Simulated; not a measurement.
# 1T-NbSSe bilayer (AA) in a perpendicular field, part 3 of 3

Wanted: the out-of-plane response of the 1T-NbSSe bilayer (AA). A positive field points along +c.

Plane-wave DFT, PBE-D3(BJ), built-in PAW.

So far. Step 7 (Atoms held, field -0.3 V/Å): The dipole is -0.211 e·Å, -0.185 e·Å from its value without field. Step 8 (Response, atoms held): The induced dipole is that of a conductor 11.28 Å thick.

## Step 9: Field on, atoms free, field 0.1 V/Å

This step: plane-wave DFT, PBE-D3(BJ), built-in PAW.

Now the atoms may follow the field. A weak field makes forces of meV/Å to tens of meV/Å, so the force tolerance is set well below the usual one.

input.yaml reads:

```yaml
crystal:
  lattice:
    - [3.379715525, 0.0, 0.0]
    - [-1.6898577625, 2.9269195022, 0.0]
    - [0.0, 0.0, 27.1783427966]
  atoms:
    - { symbol: Se, position: [0.6666666667, 0.3333333333, 0.3311460183] }
    - { symbol: Nb, position: [0.0, 0.0, 0.3947473295] }
    - { symbol: S, position: [0.3333333333, 0.6666666667, 0.4503202249] }
    - { symbol: Se, position: [0.6666666667, 0.3333333333, 0.5498138449] }
    - { symbol: Nb, position: [0.0, 0.0, 0.6128947198] }
    - { symbol: S, position: [0.3333333333, 0.6666666667, 0.6688539817] }
kpoints:
  mp_grid: { grid: [12, 12, 1] }
hamiltonian:
  xc: pbe
  dispersion: d3bj
scf:
  occupations: { method: fermi_dirac, width: 0.05 }
  convergence: { dr2_threshold: 1.0e-10 }
efield:
  axis: 3
  dipole_correction: true
  ramp_position: 0.954
  ramp_width: 0.0865
  amplitude: 0.1
relax:
  f_tol: 0.001
  max_steps: 60
output:
  write_potential: true
  write_density: true
  volumetric_format: npy
```

The run is started by

```bash
dft run input.yaml --threads 4 --pin off --max-ram 6144MiB --backend cpu --events-out ev --progress --plain --runs-dir out
```

Numbers of over 12 decimals in the logs are rounded to 6 here.

Log:

```text
[...]
Crystal: 6 atoms, lattice volume = 268.852 Å³
Basis set: ecut = 420 eV, 5287 PW (Γ), exchange–correlation on 48×48×384 points (8 copies of the dense FFT grid, shifted against one another)
Bands: 42, of which v1, the nominal top of the filled ones, is band 35 counted from 1 (34 counted from 0)
Symmetry: 6 space group operations
[...]
k-points: 19 of 144 (time reversal used)
[...]
SCF iter   1: F=—  HF=-21857.652170 eV  |F-HF|=—  |Δ(HF+E_count)|=         —  Δρ=5.04e-2  dr2=1.23e1  ethr=3.10e-3  p=0.063 e·Å  D=4.22e-2 V/Å  ΔV_dip=-1.15 eV  dr2_dipole=2.09e-2  V_vac-E_F(+/−)=6.04/4.77 eV  ⟨swp⟩=8.6  Hψ=3499  notcnv=0  defer=3
[...]
SCF iter  12: F=-21854.678600 eV  HF=-21854.678600 eV  |F-HF|=2.98e-10  |Δ(HF+E_count)|=   1.28e-9  Δρ=7.67e-8  dr2=3.98e-11  ethr=1.00e-12  p=0.035 e·Å  D=2.37e-2 V/Å  ΔV_dip=-0.64 eV  dr2_dipole=6.85e-12  V_vac-E_F(+/−)=5.99/4.22 eV  ⟨swp⟩=7.9  Hψ=4387  notcnv=0
SCF 1 converged in 12 iterations: F = -21854.678600 eV  dr2 = 3.98e-11
[...]
relax step   1: F+E_penalty+E_count = -21854.67860007 eV  Δ(F+E_penalty+E_count) = +0.000e0 eV  max|allowed force component| = 1.335e-2 eV/Å  Δτ_max = 0.0000 Å  (12 SCF iters, accepted)
[...]
SCF iter   7: F=-21854.678604 eV  HF=-21854.678604 eV  |F-HF|=3.24e-10  |Δ(HF+E_count)|=   1.39e-9  Δρ=8.20e-8  dr2=2.93e-11  ethr=1.00e-12  p=0.035 e·Å  D=2.38e-2 V/Å  ΔV_dip=-0.65 eV  dr2_dipole=1.05e-12  V_vac-E_F(+/−)=5.99/4.22 eV  ⟨swp⟩=6.1  Hψ=4473  notcnv=0
SCF 2 converged in 7 iterations: F = -21854.678604 eV  dr2 = 2.93e-11
relax step   2: F+E_penalty+E_count = -21854.67860405 eV  Δ(F+E_penalty+E_count) = -3.979e-6 eV  max|allowed force component| = 4.398e-3 eV/Å  Δτ_max = 0.0017 Å  (7 SCF iters, accepted)
SCF iter   1: F=—  HF=-21854.678743 eV  |F-HF|=—  |Δ(HF+E_count)|=         —  Δρ=8.70e-5  dr2=1.83e-5  ethr=3.48e-7  p=0.035 e·Å  D=2.38e-2 V/Å  ΔV_dip=-0.65 eV  dr2_dipole=5.42e-8  V_vac-E_F(+/−)=5.99/4.22 eV  ⟨swp⟩=2.0  Hψ=1419  notcnv=0  defer=16
[...]
SCF iter   7: F=-21854.678605 eV  HF=-21854.678605 eV  |F-HF|=3.02e-10  |Δ(HF+E_count)|=   1.62e-9  Δρ=6.26e-8  dr2=3.04e-11  ethr=1.00e-12  p=0.035 e·Å  D=2.38e-2 V/Å  ΔV_dip=-0.65 eV  dr2_dipole=1.38e-12  V_vac-E_F(+/−)=5.99/4.22 eV  ⟨swp⟩=7.7  Hψ=4100  notcnv=0
SCF 3 converged in 7 iterations: F = -21854.678605 eV  dr2 = 3.04e-11
relax step   3: F+E_penalty+E_count = -21854.67860496 eV  Δ(F+E_penalty+E_count) = -9.095e-7 eV  max|allowed force component| = 1.410e-3 eV/Å  Δτ_max = 0.0013 Å  (7 SCF iters, accepted)
[...]
relax step   4: F+E_penalty+E_count = -21854.67860496 eV  Δ(F+E_penalty+E_count) = -1.815e-9 eV  max|allowed force component| = 2.548e-3 eV/Å  Δτ_max = 0.0005 Å  (6 SCF iters, accepted)
SCF iter   1: F=—  HF=-21854.678736 eV  |F-HF|=—  |Δ(HF+E_count)|=         —  Δρ=7.51e-6  dr2=3.53e-7  ethr=2.41e-9  p=0.035 e·Å  D=2.38e-2 V/Å  ΔV_dip=-0.65 eV  dr2_dipole=5.35e-8  V_vac-E_F(+/−)=5.99/4.22 eV  ⟨swp⟩=2.0  Hψ=1419  notcnv=0  defer=16
[...]
SCF iter   5: F=-21854.678605 eV  HF=-21854.678605 eV  |F-HF|=5.17e-10  |Δ(HF+E_count)|=   1.01e-9  Δρ=1.04e-7  dr2=7.34e-11  ethr=1.00e-12  p=0.035 e·Å  D=2.38e-2 V/Å  ΔV_dip=-0.65 eV  dr2_dipole=4.52e-14  V_vac-E_F(+/−)=5.99/4.22 eV  ⟨swp⟩=6.3  Hψ=4661  notcnv=0
SCF 5 converged in 5 iterations: F = -21854.678605 eV  dr2 = 7.34e-11
relax step   5: F+E_penalty+E_count = -21854.67860528 eV  Δ(F+E_penalty+E_count) = -3.245e-7 eV  max|allowed force component| = 3.030e-5 eV/Å  Δτ_max = 0.0002 Å  (5 SCF iters, accepted)
[...]
the band table was solved once a step of the walk had ended and its energy, with any forces and stress, was formed, with the checks that follow a solve (3933 applications of the Hamiltonian). They found nothing against the state; the energy, forces and stress were not computed again (output.eigenvalues in the input reference)
SCF converged after 5 iterations
Free energy (F): -21854.678605 eV
[...]
Internal energy: -21854.643217 eV  (E = F + TS)
E sigma→0 (E₀):  -21854.660911 eV
Entropy (-TS):   -0.035389 eV (-5.898 meV/atom)
Fermi energy:    2.135674 eV
Dipole field:    D = 0.023773 V/Å  (p = 0.035321 e·Å, saw-weighted, corrected)
Work function:   not extracted (applied field tilts the vacuum); planar V_es + V_field profile in the machine report
[...]
--- Forces (eV/Å), atoms counted from 1 ---
  atom   1  Se     0.00000000     0.00000000    -0.00003042
  atom   2  Nb     0.00000000    -0.00000000    -0.00000905
  atom   3  S      0.00000000    -0.00000000     0.00000932
  atom   4  Se     0.00000000     0.00000000     0.00000252
  atom   5  Nb     0.00000000    -0.00000000     0.00000528
  atom   6  S      0.00000000    -0.00000000     0.00002163
  max |Σ_I F_I| component: 7.20e-7 eV/Å
--- Band table (eV; the first three rows and the last of 19) ---
  k-point 0: bands = [... 31 lower, 2.0864, 2.1889, 2.1889, 2.1904, 2.2318, 2.2318, 2.2790, 2.2790, ... 3 higher]
  k-point 1: bands = [... 31 lower, 1.2557, 1.5067, 1.6141, 2.1613, 2.3819, 2.7703, 2.8037, 2.8644, ... 3 higher]
  k-point 2: bands = [... 31 lower, 0.7786, 1.0014, 1.1240, 1.9754, 2.1714, 3.0409, 3.2910, 3.3784, ... 3 higher]
  k-point 18: bands = [... 31 lower, -1.0348, -1.0232, -0.7507, 3.2364, 3.2803, 3.6174, 3.6356, 3.6612, ... 3 higher]
--- Relaxed structure (5 steps of the walk, 5 accepted, 0 SCFs on fresh bases) ---
  F+E_penalty+E_count = -21854.67860528 eV   max|allowed force component| = 3.030e-5 eV/Å
  atoms:
    - { symbol: Se, position: [0.666667, 0.333333, 0.331134] }
    - { symbol: Nb, position: [0, 0, 0.394736] }
    - { symbol: S, position: [0.333333, 0.666667, 0.450310] }
    - { symbol: Se, position: [0.666667, 0.333333, 0.549825] }
    - { symbol: Nb, position: [0, 0, 0.612922] }
    - { symbol: S, position: [0.333333, 0.666667, 0.668849] }
```

Run time: 12 s. Hardware: 4 threads of AMD EPYC 9R14 (Zen 4), shared host; peak memory 0.71 GiB.

No atom moved by 0.005 Å in the relaxation.

Numbers from this step:

```
energy at zero smearing : -21854.6609 eV
dipole along the normal : 0.03532 e·Å
```

The relaxation took 5 steps and lowered the energy by 5.2e-6 eV; the largest force on the free atoms ends at 3.0e-5 eV/Å.

The dipole is 0.0353 e·Å, 0.0611 e·Å from its value without field.

## Step 10: Field on, atoms free, field -0.1 V/Å

The opposite sign, again from the field-free geometry; the difference of the two cancels what relaxes without a field.

Changes to input.yaml since step 9:

```diff
@@ -25,3 +25,3 @@
   ramp_width: 0.0865
-  amplitude: 0.1
+  amplitude: -0.1
 relax:
```

Log:

```text
[...]
Crystal: 6 atoms, lattice volume = 268.852 Å³
Basis set: ecut = 420 eV, 5287 PW (Γ), exchange–correlation on 48×48×384 points (8 copies of the dense FFT grid, shifted against one another)
Bands: 42, of which v1, the nominal top of the filled ones, is band 35 counted from 1 (34 counted from 0)
Symmetry: 6 space group operations
[...]
F+E_penalty+E_count = -21854.68388633 eV   max|allowed force component| = 3.883e-4 eV/Å
  atoms:
    - { symbol: Se, position: [0.666667, 0.333333, 0.331125] }
    - { symbol: Nb, position: [0, 0, 0.394725] }
    - { symbol: S, position: [0.333333, 0.666667, 0.450299] }
    - { symbol: Se, position: [0.666667, 0.333333, 0.549830] }
    - { symbol: Nb, position: [0, 0, 0.612903] }
    - { symbol: S, position: [0.333333, 0.666667, 0.668894] }
[key lines of the parts left out:]
SCF converged after 7 iterations
Free energy (F): -21854.683886 eV
Fermi energy:    2.132752 eV
Dipole field:    D = -0.059319 V/Å  (p = -0.088135 e·Å, saw-weighted, corrected)
```

Run time: 8.9 s. Hardware: 4 threads; peak memory 0.71 GiB; 34 s of CPU time.

Hardly anything moved in the relaxation; the energy changed by under 0.2 meV an atom.

Numbers from this step:

- energy at zero smearing: -21854.6663 eV
- dipole along the normal: -0.08813 e·Å

The relaxation took 3 steps and lowered the energy by 4.6e-6 eV; the largest force on the free atoms ends at 3.9e-4 eV/Å.

The dipole is -0.0881 e·Å, -0.0623 e·Å from its value without field.

## Step 11: Response, atoms relaxed

This step: plane-wave DFT, PBE-D3(BJ), built-in PAW; response to a field along the normal, atoms relaxed.

The same analysis on the two relaxed runs holds the ionic part too; their mesh is coarser, so small differences from the held value can come from that.

This step gave:

- equivalent conductor thickness p/(ε₀AE): 11.29 Å
- distance between the outer atoms: 9.180 Å

Dipole of the cell against applied field:

```csv
applied field (V/Å),dipole of the cell (e·Å)
-0.1000,-0.0881
0.1000,0.0353
```

Local field over the applied field, running mean. From the potentials at -0.1 and 0.1 V/Å; running mean over 2.5 Å. The local field over applied field by z:

```csv
z (Å),local field over applied field
4.5,0.998
5.0,0.995
5.5,0.987
6.0,0.963
6.5,0.907
7.0,0.797
7.5,0.632
8.0,0.455
8.5,0.281
9.0,0.148
9.5,0.0535
10.0,0.0161
10.5,0.0164
11.0,0.0120
11.5,-0.00513
12.0,0.00334
12.5,0.0106
13.0,-0.00585
13.5,-0.00400
14.0,0.00523
14.5,0.0151
15.0,0.0217
15.5,-3.6e-4
16.0,-0.0301
16.5,-0.0297
17.0,0.00721
17.5,0.0639
18.0,0.142
18.5,0.301
19.0,0.473
19.5,0.613
20.0,0.745
20.5,0.890
21.0,0.960
21.5,0.987
22.0,0.996
22.5,0.999
23.0,1.000
```

The induced electron density oscillates, so the rows of the table below give means over windows of 1 Å about each position, cut where the curve ends. Its maxima inside the range that stand out by 2 % of the span (Å: e/Å³ per V/Å): 7.9: 0.00327, 9.2: 0.00526, 11.2: 0.00163, 12.9: 6.6e-4, 14.7: 0.00226, 15.6: -0.00152, 17.1: 0.00616. Its minima: 8.8: -0.00387, 10.2: -0.00270, 11.7: 2.0e-4, 13.7: 2.5e-4, 15.1: -0.00273, 16.1: -0.00366, 19.0: -0.00629.

Electrons, planar mean, per unit field. Table of induced electron density by z; means over each step:

```csv
z (Å),induced electron density (e/Å³ per V/Å)
5,2.5e-5
6,2.0e-4
7,0.00129
8,0.00244
9,7.9e-4
10,-9.5e-4
11,8.7e-4
12,3.4e-4
13,4.8e-4
14,4.8e-4
15,-4.5e-4
16,-0.00251
17,0.00343
18,3.6e-4
19,-0.00491
20,-0.00166
21,-2.1e-4
22,-2.2e-5
23,-3.1e-6
```

The induced dipole is that of a conductor 11.29 Å thick.

## Step 12: The same run with other settings

This step: plane-wave DFT, PBE-D3(BJ), built-in PAW, but for the change named below.

A run with a changed input: it repeats the earlier run at 0.1 V/Å with scf.occupations.method from fermi_dirac to methfessel_paxton, scf.occupations.width from 0.05 to 0.3 and magnetization to spin_polarized: true.

input.yaml, the sections that differ from step 10:

```yaml
kpoints:
  mp_grid: { grid: [18, 18, 1] }
  band_path:
    path: [[0, 0, 0], [0.5, 0, 0], [0.33333333, 0.33333333, 0], [0, 0, 0]]
    npoints: 16
scf:
  occupations: { method: methfessel_paxton, width: 0.3 }
  convergence: { dr2_threshold: 1.0e-10 }
efield:
  axis: 3
  dipole_correction: true
  ramp_position: 0.954
  ramp_width: 0.0865
  amplitude: 0.1
magnetization:
  spin_polarized: true
# crystal, hamiltonian, output: as in step 10
# relax: removed
```

Log:

```text
band count auto-derived: 44 (N_el = 70.0; filled up to band 35; 42 by the electrons, moments and atoms)
[...]
Crystal: 6 atoms, lattice volume = 268.852 Å³
Basis set: ecut = 420 eV, 5287 PW (Γ)
Bands: 44, of which v1, the nominal top of the filled ones, is band 35 counted from 1 (34 counted from 0)
Symmetry: 6 space group operations
[...]
k-points: 37 of 324 (time reversal used)
[...]
SCF iter   1: F=—  HF=-21857.642343 eV  |F-HF|=—  |Δ(HF+E_count)|=         —  Δρ=2.52e-2 (↑2.52e-2 ↓2.52e-2)  dr2=1.24e1  dr2_m=0.00e0  M=0.000 μB ∫|m|=0.000 μB  β_m=0.30  ethr=3.10e-3  p=0.063 e·Å  D=4.22e-2 V/Å  ΔV_dip=-1.15 eV  dr2_dipole=2.18e-2  V_vac-E_F(+/−)=6.04/4.77 eV  ⟨swp⟩=8.4  Hψ=7152  notcnv=0
[...]
SCF iter   2: F=—  HF=-21855.651620 eV  |F-HF|=—  |Δ(HF+E_count)|=    1.99e0  S|Δr|=    0.00e0  Δρ=1.64e-2 (↑1.64e-2 ↓1.64e-2)  dr2=5.11e0  dr2_m=0.00e0  M=0.000 μB ∫|m|=0.000 μB  β_m=0.51  ethr=3.10e-3  p=0.060 e·Å  D=4.03e-2 V/Å  ΔV_dip=-1.10 eV  dr2_dipole=3.77e-2  V_vac-E_F(+/−)=5.86/4.54 eV  ⟨swp⟩=2.0  Hψ=2667  notcnv=0  defer=74
density mixer auto → msr1: a metal under ldos (density of states about μ 0.80 of a free-electron gas's, 36 screened modes)
SCF iter   3: F=—  HF=-21851.220052 eV  |F-HF|=—  |Δ(HF+E_count)|=    5.64e0  S|Δr|=    1.54e1  Δρ=2.07e-2 (↑2.07e-2 ↓1.84e-2)  dr2=8.05e-1  dr2_m=8.57e-1  M=4.388 μB ∫|m|=4.424 μB  ethr=3.10e-3  p=0.046 e·Å  D=3.12e-2 V/Å  ΔV_dip=-0.85 eV  dr2_dipole=8.93e-2  V_vac-E_F(+/−)=6.08/4.51 eV  ⟨swp⟩=2.1  Hψ=2659  notcnv=0  defer=74
[...]
SCF iter  15: F=-21854.672983 eV  HF=-21854.672983 eV  |F-HF|=9.09e-11  |Δ(HF+E_count)|=  9.31e-10  S|Δr|=    0.00e0  Δρ=4.07e-8 (↑4.07e-8 ↓4.07e-8)  dr2=3.41e-11  dr2_m=0.00e0  M=0.000 μB ∫|m|=0.000 μB  ethr=1.00e-12  p=0.036 e·Å  D=2.41e-2 V/Å  ΔV_dip=-0.66 eV  dr2_dipole=1.62e-11  V_vac-E_F(+/−)=5.99/4.22 eV  ⟨swp⟩=7.4  Hψ=7095  notcnv=0
SCF 1 converged in 15 iterations: F = -21854.672983 eV  dr2 = 3.41e-11
[...]
this state was not tested for a lower state beside it, because cold or Methfessel-Paxton smearing, or corrected tetrahedra, fill the levels in a way that the test cannot read (fill_not_monotonic; see scf.lower_state_search)
[...]
SCF converged after 15 iterations
Magnetization: 0.0000 μB (35.0000 up, 35.0000 down)
Absolute magnetization: 0.0000 μB (∫|ρ↑−ρ↓|)
[...]
Per-site moments (μB) at R_I (Å): [(0.0, 1.075310), (0.0, 1.017859), (0.0, 1.017859), (0.0, 1.071450), (0.0, 1.020516), (0.0, 1.020516)]
Free energy (F): -21854.672983 eV
[...]
Internal energy: -21854.654953 eV  (E = F + TS)
E sigma→0 (E₀):  -21854.668475 eV
Entropy (-TS):   -0.018029 eV (-3.005 meV/atom)
Fermi energy:    2.133451 eV
Dipole field:    D = 0.024107 V/Å  (p = 0.035817 e·Å, saw-weighted, corrected)
Work function:   not extracted (applied field tilts the vacuum); planar V_es + V_field profile in the machine report
[...]
--- Band table (eV; the first three rows and the last of 74) ---
  k-point 0 ↑: bands = [... 31 lower, 2.0853, 2.1874, 2.1879, 2.1879, 2.2298, 2.2298, 2.2793, 2.2793, ... 5 higher]
  k-point 1 ↑: bands = [... 31 lower, 1.6221, 1.7103, 1.8113, 2.1830, 2.3931, 2.6007, 2.6335, 2.6618, ... 5 higher]
  k-point 2 ↑: bands = [... 31 lower, 0.8918, 1.3159, 1.4290, 2.1195, 2.3337, 2.8759, 2.9897, 3.0512, ... 5 higher]
  k-point 36 ↓: bands = [... 31 lower, -1.0390, -1.0267, -0.7530, 3.2369, 3.2793, 3.6202, 3.6331, 3.6607, ... 5 higher]
```

The job ended after 15 s (4 threads; peak memory 1.2 GiB; 58 s of CPU time).

```csv
quantity,this run,earlier run,difference
dipole along the normal (e·Å),0.03582,0.03584,-2.0e-5
```

The dipole moves by under 0.5 % or 5e-5 e·Å. The run took 15 SCF cycles against 12.

The change did no harm here.

## Step 13: The same run with other settings

This step: plane-wave DFT, PBE-D3(BJ), built-in PAW.

Another changed input: it repeats the earlier run at 0.1 V/Å with kpoints.mp_grid.shift to [0.5, 0.5, 0.0].

Changes to input.yaml since step 12:

```diff
@@ -13,3 +13,3 @@
 kpoints:
-  mp_grid: { grid: [18, 18, 1] }
+  mp_grid: { grid: [18, 18, 1], shift: [0.5, 0.5, 0.0] }
   band_path:
@@ -21,3 +21,3 @@
 scf:
-  occupations: { method: methfessel_paxton, width: 0.3 }
+  occupations: { method: fermi_dirac, width: 0.05 }
   convergence: { dr2_threshold: 1.0e-10 }
@@ -33,3 +33 @@
   volumetric_format: npy
-magnetization:
-  spin_polarized: true
```

Log:

```text
Warning: crystal.symmetry: narrowed to the stabiliser of the k-point mesh — unitary ops 6 → 2; excluded 4 operations that carry a point of the 18×18×1 mesh (shift [0.5, 0.5, 0]) off the mesh (the run samples exactly the mesh kpoints.mp_grid names, as under crystal.symmetry.detect: false, and its converged state has the mesh's symmetry, not the crystal's; ε∞, the Born charges and the force constants of a linear response (`dielectric:` by the response, `phonons.method: dfpt`) are averaged over those of the crystal's operations that the state keeps within a tolerance, where `mesh_tensors`, `unaveraged_element` or `gamma_mean_max_change_ev_ang2` stands beside them; [rest of the remark cut]
[...]
Crystal: 6 atoms, lattice volume = 268.852 Å³
Basis set: ecut = 420 eV, 5287 PW (Γ)
Bands: 42, of which v1, the nominal top of the filled ones, is band 35 counted from 1 (34 counted from 0)
Symmetry: 2 space group operations
k-points: 90 of 324 (time reversal used)
[...]
SCF iter   1: F=—  HF=-21857.653219 eV  |F-HF|=—  |Δ(HF+E_count)|=         —  Δρ=5.04e-2  dr2=1.23e1  ethr=3.10e-3  p=0.063 e·Å  D=4.22e-2 V/Å  ΔV_dip=-1.15 eV  dr2_dipole=2.16e-2  V_vac-E_F(+/−)=6.03/4.76 eV  ⟨swp⟩=8.7  Hψ=16468  notcnv=0  defer=3
[...]
SCF iter  12: F=-21854.684226 eV  HF=-21854.684226 eV  |F-HF|=2.91e-11  |Δ(HF+E_count)|=  4.73e-11  Δρ=7.86e-8  dr2=1.37e-11  ethr=1.00e-12  p=0.036 e·Å  D=2.43e-2 V/Å  ΔV_dip=-0.66 eV  dr2_dipole=2.48e-13  V_vac-E_F(+/−)=5.98/4.23 eV  ⟨swp⟩=8.6  Hψ=10921  notcnv=0
SCF 1 converged in 12 iterations: F = -21854.684226 eV  dr2 = 1.37e-11
[...]
SCF converged after 12 iterations
Free energy (F): -21854.684226 eV
[...]
Internal energy: -21854.653275 eV  (E = F + TS)
E sigma→0 (E₀):  -21854.668751 eV
Entropy (-TS):   -0.030952 eV (-5.159 meV/atom)
Fermi energy:    2.133483 eV
Dipole field:    D = 0.024260 V/Å  (p = 0.036045 e·Å, saw-weighted, corrected)
Work function:   not extracted (applied field tilts the vacuum); planar V_es + V_field profile in the machine report
[...]
--- Band table (eV; the first three rows and the last of 90) ---
  k-point 0: bands = [... 31 lower, 1.7043, 1.7694, 1.8419, 2.1996, 2.4156, 2.5222, 2.5863, 2.6096, ... 3 higher]
  k-point 1: bands = [... 31 lower, 1.0339, 1.3536, 1.4592, 2.1650, 2.4014, 2.8462, 2.8894, 2.9564, ... 3 higher]
  k-point 2: bands = [... 31 lower, 0.7583, 1.0224, 1.1478, 2.0514, 2.2600, 3.0038, 3.2091, 3.2816, ... 3 higher]
  k-point 89: bands = [... 31 lower, 0.0415, 0.7397, 0.9930, 1.0192, 1.2632, 4.1403, 4.1485, 4.6429, ... 3 higher]
```

Run time: 23 s. Hardware: 4 threads; peak memory 1.3 GiB; 88 s of CPU time.

```csv
quantity,this run,earlier run,difference
dipole along the normal (e·Å),0.03605,0.03584,2.1e-4
```

It moves by +0.000208 e·Å.

The change shows in the results, which are not taken further.

## Step 14: Summary of results

```yaml
gap_without_field: none
work_function_upper_face: 5.37 eV
step_between_the_vacuum_levels: 0.472 eV
equivalent_conductor_thickness_atoms_held: 11.3 Å
equivalent_conductor_thickness_atoms_relaxed: 11.3 Å
```

**Reading.** The induced dipole equals that of a perfect conductor 11.28 Å thick, while the outer atoms lie 9.18 Å apart. The two faces differ: the vacuum level above lies 0.47 eV higher than the one below. There is no gap over 0.03 eV, with or without the field. The first relaxation ran with spin and lost its moment, and the later runs have none; other magnetic states were not tried. Spin-orbit coupling is left out.

[Logs are printed without paths, hosts, clocks, repeated set-up lines and the standing remarks that a program may print on its own settings, such as how far it seeks lower states.]

[Hosts, paths, dates, database ids (printed as entryN), source tags and the programs' standing remarks are cut or masked in the printed files.]

[Maps of the electrostatic potential energy from the program leave out the sawtooth potential of an applied field or a dipole correction, so their vacuum need not be flat; planar profiles and work functions include it.]
